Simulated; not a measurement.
**Band gap of MoSSe/MoSSe (bilayer of trigonal-prismatic sheets) from density functionals to GW**

What gap does each level of theory give for MoSSe/MoSSe (bilayer of trigonal-prismatic sheets), and in what time?

Program: an electronic-structure code. Level of theory: density functionals, hybrids and G0W0, plane waves, PAW. Results are calculated unless marked as measured.

## Step 1: The structure

The cell holds 6 atoms: 2 Mo, 2 S and 2 Se. Its edges and angles: a = 3.217 Å, b = 3.217 Å, c = 42.000 Å, α = 90.0°, β = 90.0°, γ = 120.0°. Regions: layer 1 (MoSSe), 3 atoms (1 Mo, 1 S and 1 Se); layer 2 (MoSSe), 3 atoms (1 Mo, 1 S and 1 Se). Vacuum lies along c.

The structure was relaxed with PBE-D3(BJ). The runs that relaxed it are not among those shown. The Coulomb interaction is cut off across the vacuum.

The logs state that the PAW files were generated under PBE.

## Step 2: PBE on the 9×9×1 mesh

Levels along a band path and on the mesh show where this functional puts the band edges.

This step: DFT, PBE, plane waves, PAW; PAW set soft_1.

input.yaml

```yaml
crystal:
  lattice:
    - [3.2167932101, 0.0, 0.0]
    - [-1.6083966051, 2.7858246387, 0.0]
    - [0.0, 0.0, 42.0]
  atoms:
    - { symbol: Mo, position: [0.3333333333, 0.6666666667, 0.4289612056] }
    - { symbol: S, position: [0.6666666667, 0.3333333333, 0.4653944444] }
    - { symbol: Se, position: [0.6666666667, 0.3333333333, 0.3882719404] }
    - { symbol: Mo, position: [0.6666666667, 0.3333333333, 0.5752284647] }
    - { symbol: S, position: [0.0, 0.0, 0.6117280596] }
    - { symbol: Se, position: [0.0, 0.0, 0.5345905573] }
  periodic: [true, true, false]
kpoints:
  mp_grid: { grid: [9, 9, 1] }
  band_path:
    path:
      - [0, 0, 0]
      - [0.5, 0, 0]
      - [0.3333333333333, 0.3333333333333, 0]
      - [0, 0, 0]
    npoints: 10
hamiltonian:
  xc: pbe
  pseudopotentials: { kind: paw, paw: { folder: soft_1 } }
scf:
  occupations: { method: fermi_dirac, width: 0.02 }
  n_extra_bands: 6
output:
  eigenvalues: true
  write_density: true
  write_potential: true
  elf: true
  volumetric_format: npy
```

Started as:

```bash
$ dft run input.yaml --threads 4 --pin off --max-ram 17510MiB --backend cpu --events-out ev --progress --plain --runs-dir out
```

Numbers of over 12 decimals in the logs are rounded to 6 here.

What it wrote:

```text
scf.n_extra_bands = 6 over 36 filled bands (N_el = 72.0): the run solves 42 bands
Engine: dft, x86_64-unknown-linux-gnu
Pseudopotentials: kind: paw
Pseudopotential: Mo, paw, valence charge 14, recommended cutoff 420 eV (normal), soft_1/Mo.paw
Pseudopotential: S, paw, valence charge 6, recommended cutoff 420 eV (normal), soft_1/S.paw
Pseudopotential: Se, paw, valence charge 16, recommended cutoff 420 eV (normal), soft_1/Se.paw
Functional definition: PBE
  parameter kappa = 0.804
  parameter beta = 0.066725
  exchange = pbe_x(kappa = kappa, mu = beta*pi^2/3)
  correlation = pbe_c(beta = beta)
Crystal: 6 atoms, lattice volume = 376.380 Å³
Basis set: ecut = 420 eV, 7473 PW (Γ)
Bands: 42, of which v1, the nominal top of the filled ones, is band 36 counted from 1 (35 counted from 0)
Symmetry: 6 space group operations
Space group: P3m1 (ITA 156), of the structure as read, at distance tolerance 7.2e-5 Å
k-points: 12 of 81 (time reversal used)
Non-local potential: Mo, projectors of the file, l = 0: 3, l = 1: 2, l = 2: 2, l = 3: 1
Non-local potential: S, projectors of the file, l = 0: 2, l = 1: 2, l = 2: 1
Non-local potential: Se, projectors of the file, l = 0: 2, l = 1: 2, l = 2: 3, l = 3: 1
PAW form: soft (Blöchl's): semilocal exchange-correlation on the pseudo side does not see the compensation charge
PAW one-centre angular grid: Mo, 590 points (default); XC on 64 Gauss nodes
PAW one-centre angular grid: S, 110 points (default); XC on 64 Gauss nodes
PAW one-centre angular grid: Se, 590 points (default); XC on 64 Gauss nodes
Initial density: superposition of atomic densities (neutral atoms: chi_scale 0, normalization atom)
Initial wavefunctions: pseudopotential atomic-orbital guess
Functional: x = pbe(κ = 0.804, μ = 0.219515), c = pbe(β = 0.066725)
SCF iter   1: F=—  HF=-22661.407346 eV  |F-HF|=—  |Δ(HF+E_count)|=         —  Δρ=4.30e-2  dr2=1.08e1  ethr=3.10e-3  ⟨swp⟩=17.1  Hψ=3373  notcnv=0
preconditioner: auto → Resta (q_TF=auto, 2.071 Å⁻¹)  ε∞=2.9  [insulator: Δε(μ)=1.200 eV  Ē_g=8.351 eV  σ=0.020 eV  W_gap=1.00  n_scr=26 (ndim 8)  ℏωp=11.5 eV  f_vac=0.688  D(μ)=0.00/eV (n_scr^D=0)  ε∞_Penn≈2.9  vacuum switching on, ρ_ref=5.1e-3 e/Å³]
SCF iter   2: F=—  HF=-22660.071618 eV  |F-HF|=—  |Δ(HF+E_count)|=    1.34e0  Δρ=2.63e-2  dr2=8.63e0  ethr=3.10e-3  ⟨swp⟩=4.8  Hψ=1426  notcnv=0  defer=18
preconditioner: auto → LDOS  [insulator: Δε(μ)=0.079 eV  Ē_g=7.278 eV  σ=0.020 eV  W_gap=0.53  n_scr=26 (ndim 8)  ℏωp=11.5 eV  f_vac=0.689  D(μ)=0.81/eV (n_scr^D=8)  ε∞_Penn≈3.5  β→1.0]
SCF iter   3: F=—  HF=-22659.269830 eV  |F-HF|=—  |Δ(HF+E_count)|=   8.02e-1  Δρ=1.16e-2  dr2=2.11e0  ethr=3.10e-3  ⟨swp⟩=4.8  Hψ=1098  notcnv=0  defer=16
SCF iter   4: F=—  HF=-22659.086731 eV  |F-HF|=—  |Δ(HF+E_count)|=   1.83e-1  Δρ=5.89e-3  dr2=1.10e0  ethr=2.93e-3  ⟨swp⟩=3.8  Hψ=942  notcnv=0  defer=19
SCF iter   5: F=—  HF=-22659.000810 eV  |F-HF|=—  |Δ(HF+E_count)|=   8.59e-2  Δρ=3.15e-3  dr2=1.94e-1  ethr=1.53e-3  ⟨swp⟩=4.3  Hψ=1096  notcnv=0  defer=17
SCF iter   6: F=—  HF=-22658.990304 eV  |F-HF|=—  |Δ(HF+E_count)|=   1.05e-2  Δρ=1.67e-3  dr2=6.87e-2  ethr=2.70e-4  ⟨swp⟩=3.8  Hψ=819  notcnv=0  defer=17
SCF iter   7: F=—  HF=-22658.985103 eV  |F-HF|=—  |Δ(HF+E_count)|=   5.20e-3  Δρ=4.59e-4  dr2=3.64e-3  ethr=9.54e-5  ⟨swp⟩=3.6  Hψ=745  notcnv=0  defer=17
SCF iter   8: F=—  HF=-22658.985137 eV  |F-HF|=—  |Δ(HF+E_count)|=   3.39e-5  Δρ=3.18e-4  dr2=4.93e-4  ethr=5.05e-6  ⟨swp⟩=3.3  Hψ=1042  notcnv=0  defer=18
SCF iter   9: F=—  HF=-22658.985125 eV  |F-HF|=—  |Δ(HF+E_count)|=   1.26e-5  Δρ=1.65e-4  dr2=9.57e-5  ethr=6.84e-7  ⟨swp⟩=3.0  Hψ=1004  notcnv=0  defer=17
SCF iter  10: F=—  HF=-22658.985139 eV  |F-HF|=—  |Δ(HF+E_count)|=   1.47e-5  Δρ=6.53e-5  dr2=6.25e-6  ethr=1.33e-7  ⟨swp⟩=3.2  Hψ=871  notcnv=0  defer=17
SCF iter  11: F=—  HF=-22658.985149 eV  |F-HF|=—  |Δ(HF+E_count)|=   9.53e-6  Δρ=2.19e-5  dr2=8.59e-7  ethr=8.68e-9  ⟨swp⟩=3.2  Hψ=1074  notcnv=0  defer=17
SCF iter  12: F=-22658.985150 eV  HF=-22658.985150 eV  |F-HF|=8.94e-9  |Δ(HF+E_count)|=   1.35e-6  Δρ=5.45e-6  dr2=9.55e-8  ethr=1.39e-10  ⟨swp⟩=16.2  Hψ=2584  notcnv=0
SCF 1 converged in 12 iterations: F = -22658.985150 eV  dr2 = 9.55e-8
[...]
NSCF: frozen V_eff on 31 k-points
WARN: The output density's exchange-correlation potential varies sharply where the density is thin. Do not read a vacuum level from v_tot or v_xc, or from such a field of the output density. On a cell that repeats whose density bears no net charge and no dipole along the vacuum's axis use v_es (v_loc + v_h of the components); under efield.dipole_correction with no amplitude use v_es + v_field, which holds any externa [...]
SCF converged after 12 iterations
Free energy (F): -22658.985150 eV
Harris-Foulkes:  -22658.985150 eV  (|F-HF|=8.94e-9)
Internal energy: -22658.985150 eV  (E = F + TS)
E sigma→0 (E₀):  -22658.985150 eV
Fermi energy:    -4.676276 eV
--- Per-component energies (eV) ---
  E_band       = -2194.630267
  E_kinetic    = 1279.764532
  E_local      = -357126.438764  (includes V_loc(G=0)·N_el)
  E_nonlocal   = -343.165534
  E_hartree    = 177748.526330
  E_xc         = -702.129207
  E_vxc        = -787.924703  (∫ρ·V_xc dr)
  E_paw        = -11900.368300  (= ΣΔE_a)
  E_vpaw       = -713.947876  (= ΣTr[D̂ρ^β])
  E_aug_tail   = -0.000646  (compensation charges beyond the density's cutoff)
  E_ewald      = 168384.826440
  E_smearing   = -0.000000  (= −TS)
  E_closure    = -0.000000  (closes the sum)
  Σ components = -22658.985150   (vs F -22658.985150, Δ=0.00e0)
--- Band table (eV; the first three rows and the last of 12) ---
  k-point 0: bands = [... 32 lower, -6.5015, -6.5015, -5.7377, -5.1020, -3.0579, -3.0579, -2.6850, -2.6850, ... 2 higher]
  k-point 1: bands = [... 32 lower, -6.7284, -6.5185, -5.7251, -5.3536, -3.3652, -3.1605, -3.0253, -2.7169, ... 2 higher]
  k-point 2: bands = [... 32 lower, -6.8355, -6.7559, -6.2750, -5.8954, -3.9519, -3.4415, -3.4105, -2.8654, ... 2 higher]
  k-point 11: bands = [... 32 lower, -7.8901, -7.5416, -5.8966, -5.3525, -4.2356, -3.6769, -3.1490, -2.5798, ... 2 higher]
```

It took 15 s on 4 threads of Intel Xeon Platinum 8375C at 2.90GHz (Ice Lake), shared host; peak memory 0.88 GiB; 53 s of CPU time.

This step gave:

```
filled bands                    : 36
gap                             : 0.8664 eV
valence top at                  : Γ
conduction bottom at            : K
least direct gap                : 1.117 eV
cell height                     : 42 Å
thickness between outer atoms   : 9.385 Å
ionisation potential (top face) : 5.757 eV
electron affinity (top face)    : 4.891 eV
```

Over mesh and path the gap is 0.866 eV, from k = Γ to k = (0.333, 0.333, 0.000). The least direct gap found is 1.117 eV, at k = (0.333, 0.333, 0.000). The program's warnings for this run: xc potential rough in thin density.

## Step 3: PBE+SOC on the 9×9×1 mesh

This run has two-component orbitals with spin-orbit coupling.

This step: DFT, PBE with spin-orbit coupling, plane waves, PAW; PAW set soft_1.

input.yaml, as its differences from that of step 2:

```diff
@@ -16,19 +16,14 @@
   band_path:
-    path:
-      - [0, 0, 0]
-      - [0.5, 0, 0]
-      - [0.3333333333333, 0.3333333333333, 0]
-      - [0, 0, 0]
-    npoints: 10
+    path: [[0.0, 0.0, 0.0], [0.5, 0.0, 0.0], [0.3333333333, 0.3333333333, 0.0]]
+    npoints: 1
 hamiltonian:
   xc: pbe
-  pseudopotentials: { kind: paw, paw: { folder: soft_1 } }
+  pseudopotentials: { kind: paw_fr, paw: { folder: soft_1 } }
 scf:
   occupations: { method: fermi_dirac, width: 0.02 }
-  n_extra_bands: 6
+  n_extra_bands: 12
+magnetization:
+  noncollinear: true
+  spin_orbit: true
 output:
   eigenvalues: true
-  write_density: true
-  write_potential: true
-  elf: true
-  volumetric_format: npy
```

What it wrote:

```text
[...]
non-collinear run that drives no moment, with spin-orbit: no starting moment large enough to seed its density (crystal.atoms[].spin), no starting occupations that ask for one, no magnetisation constraint and no magnetic field, so the semilocal B_xc is pinned to zero
Crystal: 6 atoms, lattice volume = 376.380 Å³
Basis set: ecut = 420 eV, 7473 PW (Γ)
Bands: 84, of which v1, the nominal top of the filled ones, is band 72 counted from 1 (71 counted from 0)
Symmetry: 6 space group operations + 6 with time reversal
[...]
k-points: 12 of 81 (time reversal used)
Projection manifold: j_resolved (fully-relativistic pseudo-atomic orbitals)
[...]
SCF iter   1: F=—  HF=-22664.090530 eV  |F-HF|=—  |Δ(HF+E_count)|=         —  Δρ=4.31e-2  dr2=1.09e1  dr2_m=0.00e0 (ungated)  ethr=3.10e-3  |M|=0.00e0 ∫|m|=0.00e0 μB  |m|>n=0.0e0 m-floor=0.0e0 τ_xc=0.0e0  β_m=0.30  ⟨swp⟩=11.9  Hψ=6523  notcnv=0
[...]
site 1: m = (+0.0000, +0.0000, +0.0000) μB, |m| = 0.0000 μB  (R = 0.99 Å)
  site 2: m = (+0.0000, +0.0000, +0.0000) μB, |m| = 0.0000 μB  (R = 1.04 Å)
  site 3: m = (+0.0000, +0.0000, +0.0000) μB, |m| = 0.0000 μB  (R = 0.99 Å)
  site 4: m = (+0.0000, +0.0000, +0.0000) μB, |m| = 0.0000 μB  (R = 0.99 Å)
  site 5: m = (+0.0000, +0.0000, +0.0000) μB, |m| = 0.0000 μB  (R = 1.04 Å)
Free energy (F): -22661.661164 eV
[...]
Internal energy: -22661.661164 eV  (E = F + TS)
E sigma→0 (E₀):  -22661.661164 eV
Fermi energy:    -4.672493 eV
[...]
--- Band table (eV; the first three rows and the last of 12) ---
  k-point 0: bands = [... 68 lower, -5.7334, -5.7334, -5.0929, -5.0929, -3.1078, -3.1078, -3.0212, -3.0212, ... 8 higher]
  k-point 1: bands = [... 68 lower, -5.7308, -5.7171, -5.3474, -5.3419, -3.3857, -3.3744, -3.1670, -3.1532, ... 8 higher]
  k-point 2: bands = [... 68 lower, -6.2728, -6.2643, -5.8985, -5.8810, -3.9645, -3.9348, -3.4604, -3.4427, ... 8 higher]
  k-point 11: bands = [... 68 lower, -5.9770, -5.8100, -5.4313, -5.2649, -4.2429, -4.2293, -3.6834, -3.6693, ... 8 higher]
[key lines of the parts left out:]
SCF converged after 14 iterations
Magnetization: |M| = 0.0000 μB,  M = (+0.0000, +0.0000, +0.0000) μB
```

Elapsed: 78 s, on 4 threads; peak memory 2.6 GiB; 4.7 min of CPU time.

Numbers from this step:

```
gap                             : 0.8500 eV
valence top at                  : Γ
conduction bottom at            : K
least direct gap                : 1.022 eV
cell height                     : 42 Å
thickness between outer atoms   : 9.385 Å
ionisation potential (top face) : 5.750 eV
electron affinity (top face)    : 4.900 eV
```

Over mesh and listed points the gap is 0.850 eV, from k = Γ to k = (0.333, 0.333, 0.000). The least direct gap found is 1.022 eV, at k = (0.333, 0.333, 0.000). PBE+SOC against PBE: 0.850 − 0.866 = −0.016 eV, with the same mesh, set of files (read in its fully relativistic form for the spin-orbit run) and cutoff, and both edges at the same k points. The spin-orbit run sees mesh and listed points alone, so its gap is an upper bound: the coupling can move an edge off these points, the more so as this crystal has no centre of inversion, and the change over the zone, its sign included where it is small, is not known.

## Step 4: HSE06 on the 6×6×1 mesh

HSE06 mixes in a quarter of exact exchange at short range.

This step: DFT, HSE06, plane waves, PAW; PAW set soft_1.

input.yaml, as its differences from that of step 3:

```diff
@@ -14,3 +14,3 @@
 kpoints:
-  mp_grid: { grid: [9, 9, 1] }
+  mp_grid: { grid: [6, 6, 1] }
   band_path:
@@ -19,11 +19,12 @@
 hamiltonian:
-  xc: pbe
-  pseudopotentials: { kind: paw_fr, paw: { folder: soft_1 } }
+  xc: hse06
+  pseudopotentials: { kind: paw, paw: { folder: soft_1 } }
 scf:
-  occupations: { method: fermi_dirac, width: 0.02 }
-  n_extra_bands: 12
-magnetization:
-  noncollinear: true
-  spin_orbit: true
+  occupations: { method: fixed }
+  n_extra_bands: 6
 output:
   eigenvalues: true
+  write_density: true
+  write_potential: true
+  elf: true
+  volumetric_format: npy
```

What it wrote:

```text
[...]
davidson cushion auto → on  (no smearing: the cushion is to keep the highest requested band from converging to the state above it; pin scf.eigensolver.cushion to override)
Crystal: 6 atoms, lattice volume = 376.380 Å³
Basis set: ecut = 420 eV, 7473 PW (Γ)
Bands: 42, of which v1, the nominal top of the filled ones, is band 36 counted from 1 (35 counted from 0)
Symmetry: 6 space group operations
[...]
k-points: 7 of 36 (time reversal used)
[...]
k-point 0: bands = [... 32 lower, -7.0419, -7.0419, -6.2426, -5.5179, -2.8061, -2.8061, -2.4395, -2.4395, ... 2 higher]
  k-point 1: bands = [... 32 lower, -7.4844, -7.1894, -6.4703, -6.0954, -3.5730, -3.0747, -3.0305, -2.6162, ... 2 higher]
  k-point 2: bands = [... 32 lower, -7.6206, -7.3360, -6.9957, -6.8449, -3.6855, -3.5778, -2.9952, -2.9392, ... 2 higher]
  k-point 6: bands = [... 32 lower, -8.6879, -8.3095, -6.3473, -5.7349, -4.2183, -3.5853, -2.8796, -2.2523, ... 2 higher]
  the weakly bound empty levels are not read free of the cell's end (exact_exchange)
[key lines of the parts left out:]
Free energy (F): -22666.946082 eV
Fermi energy:    -5.517871 eV
```

Wall time 2.7 min (4 threads); peak memory 5.9 GiB; 9.5 min of CPU time.

This step gave:

```yaml
gap: 1.300 eV
valence_top_at: Γ
conduction_bottom_at: K
least_direct_gap: 1.517 eV
ionisation_potential_top_face: 6.223 eV
electron_affinity_top_face: 4.924 eV
exact_exchange_fraction: 0.25
```

Over mesh and listed points the gap is 1.300 eV, from k = Γ to k = (0.333, 0.333, 0.000). The least direct gap found is 1.517 eV, at k = (0.333, 0.333, 0.000). HSE06 against PBE: 1.300 − 0.866 = +0.434 eV. The runs also differ in mesh (9×9×1 and 6×6×1), so how much of this comes from the functional alone is not known. The program's warnings for this run: metallic iterate; xc potential rough in thin density.

(Continued in part 2 of 2.)

[Paths, hosts, dates, memory and timing lines, banners, echoed tables and standing remarks are left out of the program output.]

[Logs are printed without paths, hosts, clocks, repeated set-up lines and the standing remarks that a program may print on its own settings, such as how far it seeks lower states.]

[Runs of the session that timed out or met a known fault of the program may be left out.]

[Cells called generated may have been cut or substituted from an entry of the Crystallography Open Database or the Materials Project.]

[Hosts, paths, dates, database ids (printed as entryN), source tags and the programs' standing remarks are cut or masked in the printed files.]
